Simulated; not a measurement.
**NaCl(001) slab, 2 layers: phonon inputs changed**

Aim: a phonon run on NaCl(001) slab, 2 layers at the usual settings, then tests of other inputs against it.

Method: DFT PBEsol, scalar-relativistic, plane waves, PAW; PAW set soft_1.

### 1. The starting structure

The cell holds 4 atoms: 2 Cl and 2 Na. Cell: a = 3.876 Å, b = 3.876 Å, c = 29.440 Å, α = 90.0°, β = 90.0°, γ = 90.0°. Vacuum lies along c.

### 2. Zone-centre response

The cell comes from relaxations at this level that are not shown. The zone centre comes first: it holds the modes that light can see, as far as symmetry allows. The response to a homogeneous field gives the Born charges and the dielectric tensor.

Contents of input.yaml:

```yaml
crystal:
  lattice:
    - [2.7406495388, 2.7406495388, 0.0]
    - [-2.7406495388, 2.7406495388, 0.0]
    - [0.0, 0.0, 29.44001984]
  atoms:
    - { symbol: Cl, position: [0.5, 0.5, 0.2188146238] }
    - { symbol: Cl, position: [0.0, 0.0, 0.3185491445] }
    - { symbol: Na, position: [0.0, 0.0, 0.2239426687] }
    - { symbol: Na, position: [0.5, 0.5, 0.3134210996] }
  periodic: [true, true, false]
kpoints:
  mp_grid: { grid: [8, 8, 1] }
hamiltonian:
  xc: pbesol
  pseudopotentials: { kind: paw, paw: { folder: soft_1 }, xc_functional: pbe }
scf:
  occupations: { method: fixed }
output:
  eigenvalues: true
phonons:
  method: dfpt
  dielectric: true
```

Run with:

```sh
$ dft run input.yaml --threads 4 --pin off --max-ram 16384MiB --backend cpu --events-out ev --progress --plain --runs-dir out
```

Numbers of over 12 decimals in the logs are rounded to 6 here.

The log of the run:

```text
Warning: phonons.dielectric: true without phonons.rigid_motions: the static dielectric tensor ε⁰ will be withheld (ε∞, Z* and the rows of modes are given); for a crystal or a slab, whose only rigid motions are the translations, set phonons.rigid_motions: translations
Warning: crystal.symmetry: narrowed to the stabiliser of the run's FFT grids — unitary ops 16 → 8. A phonons.method: dfpt run fills in the rows of the dynamical matrix that it does not solve by its symmetry operations, which is exact only for operations that map its FFT grids onto themselves: filled in by any other, the frequencies could depend on the order in which like atoms are typed, or, by more than the grids' own error, on where the crystal sits among the grids' points. Excluded: 8 operations. The run can therefore solve more perturbations, solve them on more k-points, or both, and cost more. [rest of the remark cut]
Engine: dft, aarch64-unknown-linux-gnu
Pseudopotentials: kind: paw
Pseudopotential: Cl, paw, valence charge 7, recommended cutoff 420 eV (normal), soft_1/Cl.paw
Pseudopotential: Na, paw, valence charge 9, recommended cutoff 420 eV (normal), soft_1/Na.paw
Functional definition: PBEsol
  exchange = pbesol_x
  correlation = pbesol_c
Crystal: 4 atoms, lattice volume = 442.257 Å³
Basis set: ecut = 420 eV, 8715 PW (Γ), exchange–correlation on 54×54×400 points (8 copies of the dense FFT grid, shifted against one another)
Bands: 20, of which v1, the nominal top of the filled ones, is band 16 counted from 1 (15 counted from 0)
Symmetry: 16 space group operations
k-points: 21 of 64 (irreducible under 2 space group operations, time reversal used)
Non-local potential: Cl, projectors of the file, l = 0: 2, l = 1: 2, l = 2: 1
Non-local potential: Na, projectors of the file, l = 0: 3, l = 1: 2, l = 2: 1
PAW form: soft (Blöchl's): semilocal exchange-correlation on the pseudo side does not see the compensation charge
PAW frozen core: Cl, regenerated for the run's functional, and the local potential with it (the file was generated under x = pbe(κ = 0.804, μ = 0.219515), c = pbe(β = 0.066725))
PAW frozen core: Na, regenerated for the run's functional, and the local potential with it (the file was generated under x = pbe(κ = 0.804, μ = 0.219515), c = pbe(β = 0.066725))
PAW one-centre angular grid: Cl, 110 points (default); XC on 64 Gauss nodes
PAW one-centre angular grid: Na, 110 points (default); XC on 64 Gauss nodes
Initial density: superposition of atomic densities (neutral atoms: chi_scale 0, normalization atom)
Initial wavefunctions: pseudopotential atomic-orbital guess
Functional: x = pbesol(κ = 0.804, μ = 0.123457), c = pbesol(β = 0.046)
SCF iter   1: F=—  HF=-5080.886000 eV  |F-HF|=—  |Δ(HF+E_count)|=         —  Δρ=1.26e-2  dr2=1.82e0  ethr=3.10e-3  ⟨swp⟩=7.4  Hψ=2157  notcnv=0  defer=34
preconditioner: auto → Resta (q_TF=auto, 1.761 Å⁻¹)  ε∞=1.3  [insulator: Δε(μ)=6.155 eV  Ē_g=12.324 eV  n_scr=44 (ndim 8)  ℏωp=7.1 eV  f_vac=0.738  ε∞_Penn≈1.3  vacuum switching on, ρ_ref=1.1e-2 e/Å³]
SCF iter   2: F=—  HF=-5080.264512 eV  |F-HF|=—  |Δ(HF+E_count)|=   6.21e-1  Δρ=4.85e-3  dr2=1.26e-1  ethr=3.10e-3  ⟨swp⟩=3.9  Hψ=931  notcnv=0  defer=38
SCF iter   3: F=—  HF=-5080.266554 eV  |F-HF|=—  |Δ(HF+E_count)|=   2.04e-3  Δρ=2.08e-3  dr2=2.31e-2  ethr=3.93e-4  ⟨swp⟩=3.3  Hψ=635  notcnv=0  defer=42
SCF iter   4: F=—  HF=-5080.272744 eV  |F-HF|=—  |Δ(HF+E_count)|=   6.19e-3  Δρ=4.25e-4  dr2=9.53e-4  ethr=7.21e-5  ⟨swp⟩=4.0  Hψ=767  notcnv=0  defer=42
SCF iter   5: F=—  HF=-5080.272520 eV  |F-HF|=—  |Δ(HF+E_count)|=   2.24e-4  Δρ=1.10e-4  dr2=3.09e-5  ethr=2.98e-6  ⟨swp⟩=3.9  Hψ=1002  notcnv=0  defer=42
SCF iter   6: F=—  HF=-5080.272565 eV  |F-HF|=—  |Δ(HF+E_count)|=   4.49e-5  Δρ=4.33e-5  dr2=4.50e-6  ethr=9.66e-8  ⟨swp⟩=2.3  Hψ=823  notcnv=0  defer=42
SCF iter   7: F=—  HF=-5080.272567 eV  |F-HF|=—  |Δ(HF+E_count)|=   1.99e-6  Δρ=8.88e-6  dr2=1.95e-7  ethr=1.41e-8  ⟨swp⟩=2.0  Hψ=755  notcnv=0  defer=42
SCF iter   8: F=—  HF=-5080.272382 eV  |F-HF|=—  |Δ(HF+E_count)|=   1.85e-4  Δρ=2.13e-6  dr2=7.92e-9  ethr=6.08e-10  ⟨swp⟩=2.4  Hψ=784  notcnv=0  defer=42
SCF iter   9: F=—  HF=-5080.272382 eV  |F-HF|=—  |Δ(HF+E_count)|=   2.25e-9  Δρ=2.92e-7  dr2=1.81e-10  ethr=2.47e-11  ⟨swp⟩=2.0  Hψ=763  notcnv=0  defer=42
SCF iter  10: F=-5080.272382 eV  HF=-5080.272382 eV  |F-HF|=1.64e-11  |Δ(HF+E_count)|=  1.08e-10  Δρ=7.03e-8  dr2=2.84e-11  ethr=1.00e-12  ⟨swp⟩=20.5  Hψ=3984  notcnv=0
SCF 1 converged in 10 iterations: F = -5080.272382 eV  dr2 = 2.84e-11
  greatest PAW one-centre occupation: 0.999 electrons in one spin orbital (limit 2), on the Na atom at site 3 (counted from 0), in its partial waves of l = 0
DFPT response loops at Γ: preconditioner auto → none (the input reference at scf.mixing.eps_inf says where Resta's filter doesn't serve); β = 0.50; Broyden in place of MSR1
SCF converged after 10 iterations
Free energy (F): -5080.272382 eV
Harris-Foulkes:  -5080.272382 eV  (|F-HF|=1.64e-11)
Internal energy: -5080.272382 eV  (E = F + TS)
E sigma→0 (E₀):  -5080.272382 eV
Fermi energy:    -6.848592 eV
--- Per-component energies (eV) ---
  E_band       = -718.754593
  E_kinetic    = 533.267175
  E_local      = -38425.896546  (includes V_loc(G=0)·N_el)
  E_nonlocal   = 620.814993
  E_hartree    = 18541.259754
  E_xc         = -286.749150
  E_vxc        = -327.734791  (∫ρ·V_xc dr)
  E_paw        = -1850.359339  (= ΣΔE_a)
  E_vpaw       = -201.725415  (= ΣTr[D̂ρ^β])
  E_aug_tail   = 0.000276  (compensation charges beyond the density's cutoff)
  E_ewald      = 15787.124204
  E_core_change = 0.266252  (= ΣΔE_core)
  E_smearing   = -0.000000  (= −TS)
  E_closure    = -0.000000  (closes the sum)
  Σ components = -5080.272382   (vs F -5080.272382, Δ=0.00e0)
--- Band table (eV; the first three rows and the last of 21) ---
  k-point 0: bands = [... 12 lower, -7.1162, -7.1162, -6.8486, -6.8486, -1.6405 (-1.6405°), -0.7666 (-0.7671°), 0.1266, 0.3635]
  k-point 1: bands = [... 12 lower, -7.0997, -7.0752, -7.0156, -6.8515, -1.3486 (-1.3486°), -0.6169 (-0.6174°), 0.2942, 0.5390]
  k-point 2: bands = [... 12 lower, -7.4223, -7.0548, -7.0085, -6.8631, -0.6534 (-0.6534°), -0.2570 (-0.2573°), 0.7436, 0.9870]
  k-point 20: bands = [... 12 lower, -7.7482, -7.7482, -7.1630, -7.1630, 0.9475, 0.9475, 1.6936, 1.6936]
  ° read free of the cell's end (the report's vacuum.weakly_bound_levels)
--- Phonons (Γ-DFPT): 8 representative perturbations + reference, on 21 of 64 k-points (Σ response iterations 36) ---
  ASR residual: 7.673e-4 → 0.000e0 eV/Å²; symmetrization residual: 6.941e-6 eV/Å²
  The last average, over the group as it would stand without the narrowing to the FFT grids, took up to 3.132e-5 eV/Å² of the zone centre's force constants
  ASR residual per site (eV/Å²): 2.25e-4 2.07e-4 5.81e-4 7.67e-4
  Γ frequencies (cm⁻¹): 0.00 0.00 0.00 64.99 64.99 132.72 143.86 191.81 191.81 195.70 195.70 210.05
  ε∞ (high-frequency dielectric tensor):
        1.313047    -0.000000     0.000000
        0.000000     1.313047     0.000000
        0.000000     0.000000     1.127480
  α∞ (the layer's polarisability for a field applied outside it; Å, Gaussian; ε∞ is over the cell's 29.440 Å):
        0.733396    -0.000000     0.000000
        0.000000     0.733396     0.000000
        0.000000     0.000000     0.298656
  ε⁰ (static dielectric tensor): not given — the deck does not say what the cell's rigid motions are, and on a molecule in a box or a wire the rigid rotations would enter the sum over the modes at Γ. For a crystal or a slab, whose only rigid motions are the translations, set phonons.rigid_motions: translations.
  Born effective charges Z* (e; rows j = field, columns β = displacement):
    site 0:
        -1.12292   -0.00000    0.00000
         0.00000   -1.12292    0.00000
        -0.00000   -0.00000   -0.40119
    site 1:
        -1.12292   -0.00000    0.00000
         0.00000   -1.12292    0.00000
         0.00000    0.00000   -0.40119
    site 2:
         1.12292    0.00000    0.00000
        -0.00000    1.12292    0.00000
         0.00000   -0.00000    0.40119
    site 3:
         1.12292    0.00000    0.00000
        -0.00000    1.12292    0.00000
        -0.00000    0.00000    0.40119
  Z* charge neutrality: 1.824e-5 e pre-enforcement
  k-mesh period / interband length: 31.0 Å / 1.26 Å = 24.66 at k = (0.0000, 0.0000, 0.0000), direct gap 5.208 eV — 14 or more, which is no proof of convergence; an axis of the mesh has one division: compare the results on two meshes, or along an axis of vacuum in a longer cell
  optical modes at Γ without the LO–TO term, one row a degenerate level:
      ω (cm⁻¹)  modes    IR ((D/Å)²/amu)
         64.99      2             0.0000
        132.72      1             0.0000
        143.86      1             0.0000
        191.81      2             8.3441
        195.70      2             0.0000
        210.05      1             0.5325
```

It took 63 s on 4 threads of Arm Neoverse V1, shared host; peak memory 1.2 GiB.

Reading the cycles: dr2 is the Hartree energy of the density residual (eV), the measure of convergence; HF is the Harris–Foulkes estimate of the energy, which meets the free energy F at convergence.

This step gave:

| Property | Result |
| --- | --- |
| gap on the k-mesh | 5.208 eV |
| sum-rule residual before enforcement | 7.67e-4 eV/Å² |
| miss of the charge sum rule | 1.82e-5 e |
| point group | 4/mmm |
| area per atom | 3.756 Å² |
| highest optical mode at the zone centre (no LO-TO term) | 210.1 cm⁻¹ |
| lowest optical zone-centre mode | 64.99 cm⁻¹ |
| largest Born charge (third of the trace) | -0.8823 e |

Without the LO-TO term. Patterns of degenerate modes are one choice out of their space. The modes at Γ (shares of kinetic energy by element, %):

```csv
mode,frequency (cm⁻¹),symmetry,Cl %,Na %
1,0.0,acoustic,61,39
2,0.0,acoustic,61,39
3,0.0,acoustic,61,39
4,65.0,Eg,60,40
5,65.0,Eg,60,40
6,132.7,A1g,98,2
7,143.9,A1g,2,98
8,191.8,Eu,39,61
9,191.8,Eu,39,61
10,195.7,Eg,40,60
11,195.7,Eg,40,60
12,210.1,A2u,39,61
```

Displacements in mode 4 (65.0 cm⁻¹), the largest set to 1:
```
Cl1  0.99  0.00  0.00
Cl2 -0.99  0.00  0.00
Na3  1.00  0.00  0.00
Na4 -1.00  0.00  0.00
```

Displacements in mode 12 (210.1 cm⁻¹), the largest set to 1:
```
Cl1  0.00  0.00 -0.65
Cl2  0.00  0.00 -0.65
Na3  0.00  0.00  1.00
Na4  0.00  0.00  1.00
```

Before it was imposed, the acoustic sum rule was missed by 7.7e-4 eV/Å² and the charge sum rule by 1.8e-5 e. Small misses are needed for a sound result but don't prove that mesh and cutoff are converged. The lowest optical mode is real, 65.0 cm⁻¹.

### 3. Phonons on a q mesh

Stability and thermal properties need the whole zone. Linear response on a 4×4×1 q mesh gives force constants as far as a supercell of that size would.

input.yaml: that of step 2 with these lines changed.

```diff
@@ -22,2 +22,7 @@
   method: dfpt
-  dielectric: true
+  dielectric: false
+  qmesh: [4, 4, 1]
+  temperatures: { t_max: 1000, t_step: 50 }
+  qpath:
+    path: [[0.0, 0.0, 0.0], [0.0, 0.5, 0.0], [0.5, 0.5, 0.0], [0.0, 0.0, 0.0]]
+    npoints: 10
```

The log of the run:

```text
[...]
Crystal: 4 atoms, lattice volume = 442.257 Å³
Basis set: ecut = 420 eV, 8715 PW (Γ), exchange–correlation on 54×54×400 points (8 copies of the dense FFT grid, shifted against one another)
Bands: 20, of which v1, the nominal top of the filled ones, is band 16 counted from 1 (15 counted from 0)
Symmetry: 16 space group operations
k-points: 15 of 64 (irreducible under 8 space group operations)
[...]
SCF iter   1: F=—  HF=-5080.887233 eV  |F-HF|=—  |Δ(HF+E_count)|=         —  Δρ=1.26e-2  dr2=1.82e0  ethr=3.10e-3  ⟨swp⟩=7.3  Hψ=1542  notcnv=0  defer=25
[...]
SCF iter  11: F=-5080.272382 eV  HF=-5080.272382 eV  |F-HF|=3.37e-11  |Δ(HF+E_count)|=  3.46e-11  Δρ=2.57e-8  dr2=3.14e-12  ethr=1.00e-12  ⟨swp⟩=18.8  Hψ=2874  notcnv=0
SCF 1 converged in 11 iterations: F = -5080.272382 eV  dr2 = 3.14e-12
[...]
NSCF: frozen V_eff on 15 k-points
[...]
DFPT response loops at q = (0, 0, 0) (fractional): preconditioner auto → none (the input reference at scf.mixing.eps_inf says where Resta's filter doesn't serve); β = 0.50; Broyden in place of MSR1
[...]
SCF converged after 11 iterations
Free energy (F): -5080.272382 eV
[...]
Internal energy: -5080.272382 eV  (E = F + TS)
E sigma→0 (E₀):  -5080.272382 eV
Fermi energy:    -6.848597 eV
[...]
--- Band table (eV; the first three rows and the last of 15) ---
  k-point 0: bands = [... 12 lower, -7.1163, -7.1163, -6.8486, -6.8486, -1.6405 (-1.6405°), -0.7666 (-0.7671°), 0.1267, 0.3637]
  k-point 1: bands = [... 12 lower, -7.0997, -7.0752, -7.0156, -6.8515, -1.3486 (-1.3486°), -0.6169 (-0.6174°), 0.2944, 0.5392]
  k-point 2: bands = [... 12 lower, -7.4223, -7.0548, -7.0085, -6.8631, -0.6534 (-0.6534°), -0.2570 (-0.2573°), 0.7437, 0.9873]
  k-point 14: bands = [... 12 lower, -7.7482, -7.7482, -7.1630, -7.1630, 0.9475, 0.9475, 1.6936, 1.6936]
  ° read free of the cell's end (the report's vacuum.weakly_bound_levels)
--- Phonons (Γ-DFPT): 8 representative perturbations + reference (Σ response iterations 34) ---
  ASR residual: 8.723e-4 → 0.000e0 eV/Å²; symmetrization residual: 5.871e-6 eV/Å²
[...]
ASR residual per site (eV/Å²): 2.64e-4 1.83e-4 6.88e-4 8.72e-4
[...]
--- Phonons (arbitrary-q DFPT): 6 irreducible q on the 4×4×1 mesh ---
  q = [0.0000, 0.0000, 0.0000] (star 1, of the zone-centre solve; hermiticity 5.14e-6, symmetrization 4.17e-12, taken by the last average 1.39e-5): -0.00 0.00 0.00 64.99 64.99 132.72 143.86 191.81 191.81 195.70 195.70 210.05
  q = [0.0000, 0.2500, 0.0000] (star 4, 8 solved perturbations in 416 linear systems a pass and spin channel, the states on 64 of 64 k-point pairs; hermiticity 2.60e-6, symmetrization 6.59e-9, taken by the last average 1.10e-5): 33.45 70.58 91.56 99.82 116.56 126.12 141.77 153.28 178.93 180.84 221.48 247.80
[...]
q = [0.2500, 0.2500, 0.0000] (star 4, 12 solved perturbations on 36 of 64 k-point pairs; hermiticity 2.73e-6, symmetrization 6.45e-9, taken by the last average 9.02e-6): 43.84 71.78 100.21 105.95 135.00 135.16 151.03 152.50 192.84 197.71 202.27 210.78
[...]
sum rule: each row above includes the acoustic sum rule's correction from the zone centre's row sums; it moved no ω² by more than (3.21 cm⁻¹)²
  mesh force constants: q→R imaginary residual 1.21e-18; ASR residual 8.723e-4 → 0.000e0 eV/Å²; symmetrization residual 7.772e-16 eV/Å²
  interpolated dispersion: 31 rows × 12 modes
  density of states and harmonic sums: on the 16×16×1 q-mesh, interpolated from the force constants of a 4×4×1 supercell (no non-analytic term)
  largest difference from the sums on the solved wave vectors: F 5.18e-2 eV, S 6.56e-5 and C_V 1.38e-5 eV/K
  zero-point energy: 0.104695 eV/cell   skipped modes (ω ≤ 0): 4, of them read as no rigid motion or as one in doubt: 1 (1.562e-2 modes/cell left out, lowest -1.85 cm⁻¹)   left out of the sums: 2.28e-3 of the cell's modes: C_V's classical limit lies that fraction below 3 k_B per atom; for a crystal, a wire or a layer, F and S can be off by more, and a phonons.interpolated_qmesh denser along its periods is the remedy for the sampling
```

Elapsed: 7.4 min, on 4 threads; peak memory 1.8 GiB.

This step gave:

```
sum-rule residual before enforcement                    : 8.72e-4 eV/Å²
lowest frequency on the path                            : -2.618 cm⁻¹
highest frequency on the path or at a solved wavevector : 251.8 cm⁻¹
mean frequency                                          : 141 cm⁻¹
lowest mode on the q mesh (acoustic modes at Γ apart)   : 33.45 cm⁻¹
zero-point energy per atom                              : 26.17 meV
heat capacity at 300 K                                  : 23.84 J/(mol atoms K)
vibrational entropy at 300 K                            : 37.59 J/(mol atoms K)
```

Frequencies (cm⁻¹) solved at each irreducible wavevector; negative means imaginary. Frequencies by wavevector, by row:

```csv
q in reciprocal lattice units,star,mode 1,mode 2,mode 3,mode 4,mode 10,mode 11,mode 12
0 0 0,1,0,0,0,65,195.7,195.7,210.1
0 0.25 0,4,33.5,70.6,91.6,99.8,180.8,221.5,247.8
0 -0.5 0,2,77.2,77.2,122.2,122.2,174.8,220.1,220.1
0.25 0.25 0,4,43.8,71.8,100.2,106,197.7,202.3,210.8
0.25 -0.5 0,4,70.4,70.4,112.5,112.5,194.7,201,201
-0.5 -0.5 0,1,64.7,64.7,96.5,96.5,203.6,208.7,208.7
```

Symmetry leaves 6 wavevectors to solve. The lowest mode among them, the acoustic zeros apart, lies at q = (0, 0.25, 0) and is real, 33.5 cm⁻¹.

(Continued in part 2 of 2.)

[Logs are printed without paths, hosts, clocks, repeated set-up lines and the standing remarks that a program may print on its own settings, such as how far it seeks lower states.]

[Hosts, paths, dates, database ids (printed as entryN), source tags and the programs' standing remarks are cut or masked in the printed files.]
